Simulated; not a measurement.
# Simulated STM of Hf(0001)-(√3×√3)R30°-S, hcp site

What would an STM show on Hf(0001)-(√3×√3)R30°-S, hcp site at several biases?

Main program and level: unnamed code; plane-wave DFT, PBE-D3(BJ), built-in PAW, in the first sound run; inputs show where later runs differ.

### Step 1. Set-up

The cell holds 13 atoms: 12 Hf and 1 S. Its edges and angles: a = 5.543 Å, b = 5.543 Å, c = 26.771 Å, α = 90.0°, β = 90.0°, γ = 60.0°. Vacuum lies along c.

### Step 2. Relaxation

The structure is relaxed first, because levels and dipoles at a surface follow the positions of the outer atoms.

The input, input.yaml:

```yaml
crystal:
  lattice:
    - [5.5425625842, 0.0, 0.0]
    - [2.7712812921, 4.8, 0.0]
    - [0.0, 0.0, 26.7708153469]
  atoms:
    - { symbol: Hf, position: [0.0, 0.33333333, 0.317509941] }
    - { symbol: Hf, position: [0.33333333, 0.66666667, 0.317509941] }
    - { symbol: Hf, position: [0.66666667, 0.0, 0.317509941] }
    - { symbol: Hf, position: [0.0, 0.0, 0.412060666] }
    - { symbol: Hf, position: [0.33333333, 0.33333333, 0.412060666] }
    - { symbol: Hf, position: [0.66666667, 0.66666667, 0.412060666] }
    - { symbol: Hf, position: [0.0, 0.33333333, 0.506611391] }
    - { symbol: Hf, position: [0.33333333, 0.66666667, 0.506611391] }
    - { symbol: Hf, position: [0.66666667, 0.0, 0.506611391] }
    - { symbol: Hf, position: [0.0, 0.0, 0.601162116] }
    - { symbol: Hf, position: [0.33333333, 0.33333333, 0.601162116] }
    - { symbol: Hf, position: [0.66666667, 0.66666667, 0.601162116] }
    - { symbol: S, position: [0.6666666667, 1.0, 0.682490059] }
kpoints:
  mp_grid: { grid: [6, 6, 1] }
hamiltonian:
  xc: pbe
  dispersion: d3bj
scf:
  occupations: { method: fermi_dirac, width: 0.1 }
  convergence: { dr2_threshold: 1.0e-08 }
efield:
  axis: 3
  dipole_correction: true
  ramp_position: 0.97
  ramp_width: 0.06
relax:
  f_tol: 0.015
  max_steps: 90
  constraints: [{ sites: [0, 1, 2, 3, 4, 5] }]
output:
  write_potential: true
  write_density: true
  volumetric_format: npy
```

Launch:

```
> dft run input.yaml --threads 4 --pin off --max-ram 6144MiB --backend cpu --events-out ev --progress --plain --runs-dir out
```

Numbers of over 12 decimals in the logs are rounded to 6 here.

Output:

```text
Engine: dft, aarch64-unknown-linux-gnu
Pseudopotentials: kind: paw
Pseudopotential: Hf, paw, valence charge 26, recommended cutoff 420 eV (normal), Hf.paw
Pseudopotential: S, paw, valence charge 6, recommended cutoff 420 eV (normal), S.paw
Functional definition: PBE
  parameter kappa = 0.804
  parameter beta = 0.066725
  exchange = pbe_x(kappa = kappa, mu = beta*pi^2/3)
  correlation = pbe_c(beta = beta)
Crystal: 13 atoms, lattice volume = 712.219 Å³
Basis set: ecut = 420 eV, 13961 PW (Γ), exchange–correlation on 80×80×360 points (8 copies of the dense FFT grid, shifted against one another)
Bands: 191, of which v1, the nominal top of the filled ones, is band 159 counted from 1 (158 counted from 0)
Symmetry: 6 space group operations
Space group: P31m (ITA 157), of the structure as read, at distance tolerance 8.9e-5 Å
k-points: 7 of 36 (time reversal used)
Non-local potential: Hf, projectors of the file, l = 0: 3, l = 1: 2, l = 2: 2, l = 3: 3
Non-local potential: S, projectors of the file, l = 0: 2, l = 1: 2, l = 2: 2
PAW form: soft (Blöchl's): semilocal exchange-correlation on the pseudo side does not see the compensation charge
PAW one-centre angular grid: Hf, 590 points (default); XC on 64 Gauss nodes
PAW one-centre angular grid: S, 110 points (default); XC on 64 Gauss nodes
Initial density: superposition of atomic densities (neutral atoms: chi_scale 0, normalization atom), corrected by the library's trained network
Initial wavefunctions: pseudopotential atomic-orbital guess
Functional: x = pbe(κ = 0.804, μ = 0.219515), c = pbe(β = 0.066725)
SCF iter   1: F=—  HF=-189559.771437 eV  |F-HF|=—  |Δ(HF+E_count)|=         —  Δρ=8.01e-3  dr2=1.17e1  ethr=1.77e-3  p=-0.196 e·Å  D=-4.97e-2 V/Å  ΔV_dip=1.33 eV  dr2_dipole=1.38e0  V_vac-E_F(+/−)=5.76/4.43 eV  ⟨swp⟩=6.3  Hψ=4417  notcnv=0  defer=13
efield: sawtooth ramp at fractional position 0.9700 (set: `efield.ramp_position`, or a place that a band, a saddle search or an elastic batch's reference lends), width 0.0600; the density the first Hamiltonian is built on has a dipole p = -0.196 e·Å; the dipole correction subtracts the counter field D = -4.97e-2 V/Å, which shifts the + side's vacuum level by +1.33 eV against the − side's; the planar-averaged density in the ramp window peaks in size at 5.1e-5 e/Å³
preconditioner: auto → LDOS  [metal: Δε(μ)=0.043 eV  Ē_g=16.796 eV  σ=0.100 eV  W_gap=0.11  n_scr=164 (ndim 8)  ℏωp=23.9 eV  f_vac=0.548  D(μ)=16.44/eV (n_scr^D=94)  β→1.0]
SCF iter   2: F=—  HF=-189559.432184 eV  |F-HF|=—  |Δ(HF+E_count)|=   3.39e-1  Δρ=3.31e-3  dr2=7.43e-1  ethr=1.77e-3  p=-0.115 e·Å  D=-2.91e-2 V/Å  ΔV_dip=0.78 eV  dr2_dipole=2.14e-1  V_vac-E_F(+/−)=5.13/4.35 eV  ⟨swp⟩=2.7  Hψ=1680  notcnv=0  defer=25
SCF iter   3: F=—  HF=-189559.400627 eV  |F-HF|=—  |Δ(HF+E_count)|=   3.16e-2  Δρ=1.44e-3  dr2=8.57e-2  ethr=2.34e-4  p=-0.146 e·Å  D=-3.72e-2 V/Å  ΔV_dip=1.00 eV  dr2_dipole=8.08e-3  V_vac-E_F(+/−)=5.36/4.36 eV  ⟨swp⟩=2.0  Hψ=2442  notcnv=0  defer=25
SCF iter   4: F=—  HF=-189559.393582 eV  |F-HF|=—  |Δ(HF+E_count)|=   7.04e-3  Δρ=3.27e-4  dr2=3.65e-3  ethr=2.69e-5  p=-0.138 e·Å  D=-3.50e-2 V/Å  ΔV_dip=0.94 eV  dr2_dipole=5.14e-4  V_vac-E_F(+/−)=5.29/4.35 eV  ⟨swp⟩=2.0  Hψ=2493  notcnv=0  defer=25
SCF iter   5: F=—  HF=-189559.393653 eV  |F-HF|=—  |Δ(HF+E_count)|=   7.10e-5  Δρ=1.57e-4  dr2=1.09e-3  ethr=1.15e-6  p=-0.137 e·Å  D=-3.47e-2 V/Å  ΔV_dip=0.93 eV  dr2_dipole=2.73e-4  V_vac-E_F(+/−)=5.28/4.35 eV  ⟨swp⟩=2.0  Hψ=2304  notcnv=0  defer=25
SCF iter   6: F=—  HF=-189559.393662 eV  |F-HF|=—  |Δ(HF+E_count)|=   8.31e-6  Δρ=5.71e-5  dr2=5.79e-5  ethr=3.43e-7  p=-0.137 e·Å  D=-3.47e-2 V/Å  ΔV_dip=0.93 eV  dr2_dipole=2.97e-6  V_vac-E_F(+/−)=5.28/4.35 eV  ⟨swp⟩=2.1  Hψ=1890  notcnv=0  defer=25
SCF iter   7: F=—  HF=-189559.393698 eV  |F-HF|=—  |Δ(HF+E_count)|=   3.62e-5  Δρ=2.44e-5  dr2=1.20e-5  ethr=1.82e-8  p=-0.136 e·Å  D=-3.46e-2 V/Å  ΔV_dip=0.93 eV  dr2_dipole=5.15e-7  V_vac-E_F(+/−)=5.28/4.35 eV  ⟨swp⟩=2.1  Hψ=2451  notcnv=0  defer=25
SCF iter   8: F=—  HF=-189559.393880 eV  |F-HF|=—  |Δ(HF+E_count)|=   1.82e-4  Δρ=9.58e-6  dr2=1.04e-6  ethr=3.77e-9  p=-0.136 e·Å  D=-3.46e-2 V/Å  ΔV_dip=0.93 eV  dr2_dipole=2.37e-7  V_vac-E_F(+/−)=5.27/4.35 eV  ⟨swp⟩=2.3  Hψ=2397  notcnv=0  defer=25
SCF iter   9: F=—  HF=-189559.393881 eV  |F-HF|=—  |Δ(HF+E_count)|=   1.09e-6  Δρ=2.98e-6  dr2=9.57e-8  ethr=3.28e-10  p=-0.136 e·Å  D=-3.46e-2 V/Å  ΔV_dip=0.93 eV  dr2_dipole=1.70e-8  V_vac-E_F(+/−)=5.27/4.35 eV  ⟨swp⟩=2.7  Hψ=2473  notcnv=0  defer=25
SCF iter  10: F=—  HF=-189559.393881 eV  |F-HF|=—  |Δ(HF+E_count)|=   2.31e-7  Δρ=1.36e-6  dr2=4.64e-8  ethr=3.14e-12  p=-0.136 e·Å  D=-3.46e-2 V/Å  ΔV_dip=0.93 eV  dr2_dipole=9.76e-9  V_vac-E_F(+/−)=5.27/4.35 eV  ⟨swp⟩=11.6  Hψ=12696  notcnv=0
SCF iter  11: F=-189559.393881 eV  HF=-189559.393881 eV  |F-HF|=1.50e-8  |Δ(HF+E_count)|=   6.96e-9  Δρ=7.39e-7  dr2=4.19e-9  ethr=3.14e-12  p=-0.136 e·Å  D=-3.46e-2 V/Å  ΔV_dip=0.93 eV  dr2_dipole=9.25e-10  V_vac-E_F(+/−)=5.27/4.35 eV  ⟨swp⟩=9.0  Hψ=11366  notcnv=0
SCF 1 converged in 11 iterations: F = -189559.393881 eV  dr2 = 4.19e-9
  greatest PAW one-centre occupation: 0.999 electrons in one spin orbital (limit 2), on the Hf atom at site 2 (counted from 0), in its partial waves of l = 0
relax step   1: F+E_penalty+E_count = -189559.39388120 eV  Δ(F+E_penalty+E_count) = +0.000e0 eV  max|allowed force component| = 3.069e0 eV/Å  Δτ_max = 0.0000 Å  (11 SCF iters, accepted)
Initial density: handed on by an earlier stage of this run
Initial wavefunctions: those handed on with the density
iter 1 solved again at ethr=1.78e-4 eV; its pass at ethr=3.10e-3 eV (dr2=5.65e-1 eV) is discarded
SCF iter   1: F=—  HF=-189560.131211 eV  |F-HF|=—  |Δ(HF+E_count)|=         —  Δρ=4.00e-3  dr2=6.48e-1  ethr=1.78e-4  p=-0.136 e·Å  D=-3.46e-2 V/Å  ΔV_dip=0.93 eV  dr2_dipole=9.13e-4  V_vac-E_F(+/−)=5.26/4.34 eV  ⟨swp⟩=1.9  Hψ=3870  notcnv=0  defer=25
efield: sawtooth ramp at fractional position 0.9700 (set: `efield.ramp_position`, or a place that a band, a saddle search or an elastic batch's reference lends), width 0.0600; the density the first Hamiltonian is built on has a dipole p = -0.136 e·Å; the dipole correction subtracts the counter field D = -3.46e-2 V/Å, which shifts the + side's vacuum level by +0.93 eV against the − side's; the planar-averaged density in the ramp window peaks in size at 5.2e-7 e/Å³
[...]
SCF 3 converged in 10 iterations: F = -189560.229791 eV  dr2 = 4.20e-9
relax step   3: F+E_penalty+E_count = -189560.22979069 eV  Δ(F+E_penalty+E_count) = -1.810e-1 eV  max|allowed force component| = 2.494e-1 eV/Å  Δτ_max = 0.1948 Å  (10 SCF iters, accepted)
[...]
relax step   4: F+E_penalty+E_count = -189560.24855790 eV  Δ(F+E_penalty+E_count) = -1.877e-2 eV  max|allowed force component| = 9.949e-2 eV/Å  Δτ_max = 0.1041 Å  (12 SCF iters, accepted)
SCF iter   1: F=—  HF=-189560.255326 eV  |F-HF|=—  |Δ(HF+E_count)|=         —  Δρ=1.15e-3  dr2=6.41e-2  ethr=2.14e-4  p=-0.026 e·Å  D=-6.72e-3 V/Å  ΔV_dip=0.18 eV  dr2_dipole=4.96e-4  V_vac-E_F(+/−)=4.54/4.36 eV  ⟨swp⟩=2.3  Hψ=2568  notcnv=0  defer=30
efield: sawtooth ramp at fractional position 0.9700 (set: `efield.ramp_position`, or a place that a band, a saddle search or an elastic batch's reference lends), width 0.0600; the density the first Hamiltonian is built on has a dipole p = -0.026 e·Å; the dipole correction subtracts the counter field D = -6.72e-3 V/Å, which shifts the + side's vacuum level by +0.18 eV against the − side's; the planar-averaged density in the ramp window peaks in size at 5.4e-7 e/Å³
preconditioner: auto → LDOS  [metal: Δε(μ)=0.026 eV  Ē_g=16.770 eV  σ=0.100 eV  W_gap=0.06  n_scr=164 (ndim 8)  ℏωp=23.9 eV  f_vac=0.560  D(μ)=18.00/eV (n_scr^D=108)  β→1.0]
SCF iter   2: F=—  HF=-189560.252587 eV  |F-HF|=—  |Δ(HF+E_count)|=   2.74e-3  Δρ=4.63e-4  dr2=9.78e-3  ethr=2.01e-5  p=-0.026 e·Å  D=-6.50e-3 V/Å  ΔV_dip=0.17 eV  dr2_dipole=2.61e-3  V_vac-E_F(+/−)=4.54/4.37 eV  ⟨swp⟩=1.4  Hψ=1555  notcnv=0  defer=31
SCF iter   3: F=—  HF=-189560.252272 eV  |F-HF|=—  |Δ(HF+E_count)|=   3.15e-4  Δρ=2.34e-4  dr2=8.97e-4  ethr=3.08e-6  p=-0.025 e·Å  D=-6.27e-3 V/Å  ΔV_dip=0.17 eV  dr2_dipole=3.15e-9  V_vac-E_F(+/−)=4.54/4.37 eV  ⟨swp⟩=2.0  Hψ=2335  notcnv=0  defer=31
SCF iter   4: F=—  HF=-189560.252132 eV  |F-HF|=—  |Δ(HF+E_count)|=   1.41e-4  Δρ=6.90e-5  dr2=1.73e-4  ethr=2.82e-7  p=-0.025 e·Å  D=-6.37e-3 V/Å  ΔV_dip=0.17 eV  dr2_dipole=3.53e-5  V_vac-E_F(+/−)=4.54/4.37 eV  ⟨swp⟩=2.4  Hψ=2375  notcnv=0  defer=31
SCF iter   5: F=—  HF=-189560.252115 eV  |F-HF|=—  |Δ(HF+E_count)|=   1.69e-5  Δρ=2.78e-5  dr2=9.42e-6  ethr=5.45e-8  p=-0.025 e·Å  D=-6.33e-3 V/Å  ΔV_dip=0.17 eV  dr2_dipole=2.88e-8  V_vac-E_F(+/−)=4.54/4.37 eV  ⟨swp⟩=2.0  Hψ=2018  notcnv=0  defer=31
SCF iter   6: F=—  HF=-189560.252310 eV  |F-HF|=—  |Δ(HF+E_count)|=   1.95e-4  Δρ=9.10e-6  dr2=8.12e-7  ethr=2.96e-9  p=-0.025 e·Å  D=-6.31e-3 V/Å  ΔV_dip=0.17 eV  dr2_dipole=1.11e-8  V_vac-E_F(+/−)=4.54/4.37 eV  ⟨swp⟩=2.0  Hψ=2344  notcnv=0  defer=31
SCF iter   7: F=—  HF=-189560.252311 eV  |F-HF|=—  |Δ(HF+E_count)|=   9.52e-7  Δρ=4.15e-6  dr2=6.47e-7  ethr=2.55e-10  p=-0.025 e·Å  D=-6.31e-3 V/Å  ΔV_dip=0.17 eV  dr2_dipole=2.85e-7  V_vac-E_F(+/−)=4.54/4.37 eV  ⟨swp⟩=2.0  Hψ=2335  notcnv=0  defer=31
SCF iter   8: F=—  HF=-189560.252311 eV  |F-HF|=—  |Δ(HF+E_count)|=   1.46e-7  Δρ=1.38e-6  dr2=6.75e-8  ethr=2.04e-10  p=-0.025 e·Å  D=-6.30e-3 V/Å  ΔV_dip=0.17 eV  dr2_dipole=3.10e-8  V_vac-E_F(+/−)=4.54/4.37 eV  ⟨swp⟩=2.1  Hψ=1996  notcnv=0  defer=31
SCF iter   9: F=-189560.252311 eV  HF=-189560.252311 eV  |F-HF|=2.12e-9  |Δ(HF+E_count)|=   1.16e-8  Δρ=5.80e-7  dr2=6.24e-9  ethr=3.14e-12  p=-0.025 e·Å  D=-6.29e-3 V/Å  ΔV_dip=0.17 eV  dr2_dipole=1.32e-10  V_vac-E_F(+/−)=4.54/4.37 eV  ⟨swp⟩=11.6  Hψ=12017  notcnv=0
SCF 5 converged in 9 iterations: F = -189560.252311 eV  dr2 = 6.24e-9
relax step   5: F+E_penalty+E_count = -189560.25231113 eV  Δ(F+E_penalty+E_count) = -3.753e-3 eV  max|allowed force component| = 6.362e-3 eV/Å  Δτ_max = 0.0320 Å  (9 SCF iters, accepted)
NSCF: frozen V_eff on 7 k-points
the band table was solved once a step of the walk had ended and its energy, with any forces and stress, was formed, with the checks that follow a solve (5260 applications of the Hamiltonian). They found nothing against the state; the energy, forces and stress were not computed again (output.eigenvalues in the input reference)
SCF converged after 9 iterations
Free energy (F): -189560.252311 eV
Harris-Foulkes:  -189560.252311 eV  (|F-HF|=2.12e-9)
Internal energy: -189559.675059 eV  (E = F + TS)
E sigma→0 (E₀):  -189559.963685 eV
Entropy (-TS):   -0.577252 eV (-44.404 meV/atom)
Fermi energy:    5.138266 eV
Dipole field:    D = -0.006302 V/Å  (p = -0.024803 e·Å, saw-weighted, corrected)
Work function:   Φ+ = 4.5350 eV   Φ− = 4.3663 eV
Levels:          The Fermi level and band energies are counted from a zero that moves with the ramp; work functions are not
--- Per-component energies (eV) ---
  E_band       = -4200.551305
  E_kinetic    = 5189.836514
  E_local      = -658096.142700  (includes V_loc(G=0)·N_el)
  E_nonlocal   = -14904.442433
  E_hartree    = 324912.046550
  E_xc         = -3692.790653
  E_vxc        = -3273.949659  (∫ρ·V_xc dr)
  E_paw        = -83731.985307  (= ΣΔE_a)
  E_vpaw       = 17062.069620  (= ΣTr[D̂ρ^β])
  E_aug_tail   = -0.000013  (compensation charges beyond the density's cutoff)
  E_efield     = 0.000078  (sawtooth field / dipole correction)
  E_vefield    = -1.978830  (∫n·V_field dr)
  E_ewald      = 240768.073284
  E_disp       = -4.270380  (pairwise vdW)
  E_smearing   = -0.577252  (= −TS)
  E_closure    = 0.000000  (closes the sum)
  Σ components = -189560.252311   (vs F -189560.252311, Δ=0.00e0)
--- Forces (eV/Å), atoms counted from 1 ---
  atom   1  Hf     0.00000000     0.00000000     0.70901943
  atom   2  Hf     0.00000000     0.00000000     0.70901943
  atom   3  Hf     0.00000000     0.00000000     0.70637166
  atom   4  Hf     0.05610972     0.00000000    -0.70737397
  atom   5  Hf    -0.02805486     0.04859244    -0.70737397
  atom   6  Hf    -0.02805486    -0.04859244    -0.70737397
  atom   7  Hf     0.00000000    -0.00000000     0.00355533
  atom   8  Hf     0.00000000     0.00000000     0.00355533
  atom   9  Hf     0.00000000     0.00000000     0.00046029
  atom  10  Hf    -0.00206315     0.00000000    -0.00117037
  atom  11  Hf     0.00103158    -0.00178674    -0.00117037
  atom  12  Hf     0.00103158     0.00178674    -0.00117037
  atom  13  S      0.00000000     0.00000000    -0.00636182
  max |Σ_I F_I| component: 1.34e-5 eV/Å
--- Band table (eV; the first three rows and the last of 7) ---
  k-point 0: bands = [... 155 lower, 5.0491, 5.0923, 5.0923, 5.1876, 5.3169, 5.3169, 5.3694, 5.5580, ... 28 higher]
  k-point 1: bands = [... 155 lower, 4.9156, 4.9920, 5.0833, 5.0949, 5.1755, 5.3271, 5.4881, 5.5064, ... 28 higher]
  k-point 2: bands = [... 155 lower, 4.4885, 4.7277, 4.8926, 5.1801, 5.2993, 5.3428, 5.3939, 5.4315, ... 28 higher]
  k-point 6: bands = [... 155 lower, 4.3320, 4.3902, 5.1161, 5.1161, 5.1302, 5.3396, 5.3396, 5.6744, ... 28 higher]
--- Relaxed structure (5 steps of the walk, 5 accepted, 0 SCFs on fresh bases) ---
  F+E_penalty+E_count = -189560.25231113 eV   max|allowed force component| = 6.362e-3 eV/Å
  atoms:
    - { symbol: Hf, position: [-2.7755575615628914e-17, 0.333333, 0.317510] }
    - { symbol: Hf, position: [0.333333, 0.666667, 0.317510] }
    - { symbol: Hf, position: [0.666667, 0.0, 0.317510] }
    - { symbol: Hf, position: [-1.6666667277056908e-9, 0.0, 0.412061] }
    - { symbol: Hf, position: [0.333333, 0.333333, 0.412061] }
    - { symbol: Hf, position: [0.666667, 0.666667, 0.412061] }
    - { symbol: Hf, position: [-2.7755575615628914e-17, 0.333333, 0.508199] }
    - { symbol: Hf, position: [0.333333, 0.666667, 0.508199] }
    - { symbol: Hf, position: [0.666667, 0.0, 0.508398] }
    - { symbol: Hf, position: [-0.00543649, 0, 0.599057] }
    - { symbol: Hf, position: [0.338770, 0.327897, 0.599057] }
    - { symbol: Hf, position: [0.666667, 0.672103, 0.599057] }
    - { symbol: S, position: [0.666667, 1.000000, 0.665241] }
```

Elapsed: 2.6 min, on 4 threads of Arm Neoverse V2, shared host; peak memory 3 GiB.

The steps of the relaxation:

```
step  energy less that of the first step (eV)  largest force component (eV/Å)
   1                                   0.0000                          3.0694
   2                                  -0.6550                          1.6802
   3                                  -0.8359                          0.2494
   4                                  -0.8547                          0.0995
   5                                  -0.8584                          0.0064
```

The run keeps the 6 symmetry operations that it works with, so distortions that break them were not tested.

The atoms that moved most (Å):

```
atom      dx      dy      dz  length
 S13   0.000   0.000  -0.462   0.462
Hf11   0.015  -0.026  -0.056   0.064
Hf10  -0.030   0.000  -0.056   0.064
Hf12   0.015   0.026  -0.056   0.064
 Hf9   0.000   0.000   0.048   0.048
 Hf7   0.000   0.000   0.042   0.042
 Hf8   0.000   0.000   0.042   0.042
```

Numbers from this step:

* energy at zero smearing: -189559.9637 eV
* work function, upper face: 4.535 eV
* work function, lower face: 4.366 eV
* dipole along the normal: -0.02480 e·Å
* step between the vacuum levels: 0.1687 eV

The relaxation took 5 steps and lowered the energy by 0.86 eV; the largest force on the free atoms ends at 0.0064 eV/Å.

The work function of the upper face is 4.54 eV.

[end of part 1 of 3]

[Logs are printed without paths, hosts, clocks, repeated set-up lines and the standing remarks that a program may print on its own settings, such as how far it seeks lower states.]

[Hosts, paths, dates, database ids (printed as entryN), source tags and the programs' standing remarks are cut or masked in the printed files.]
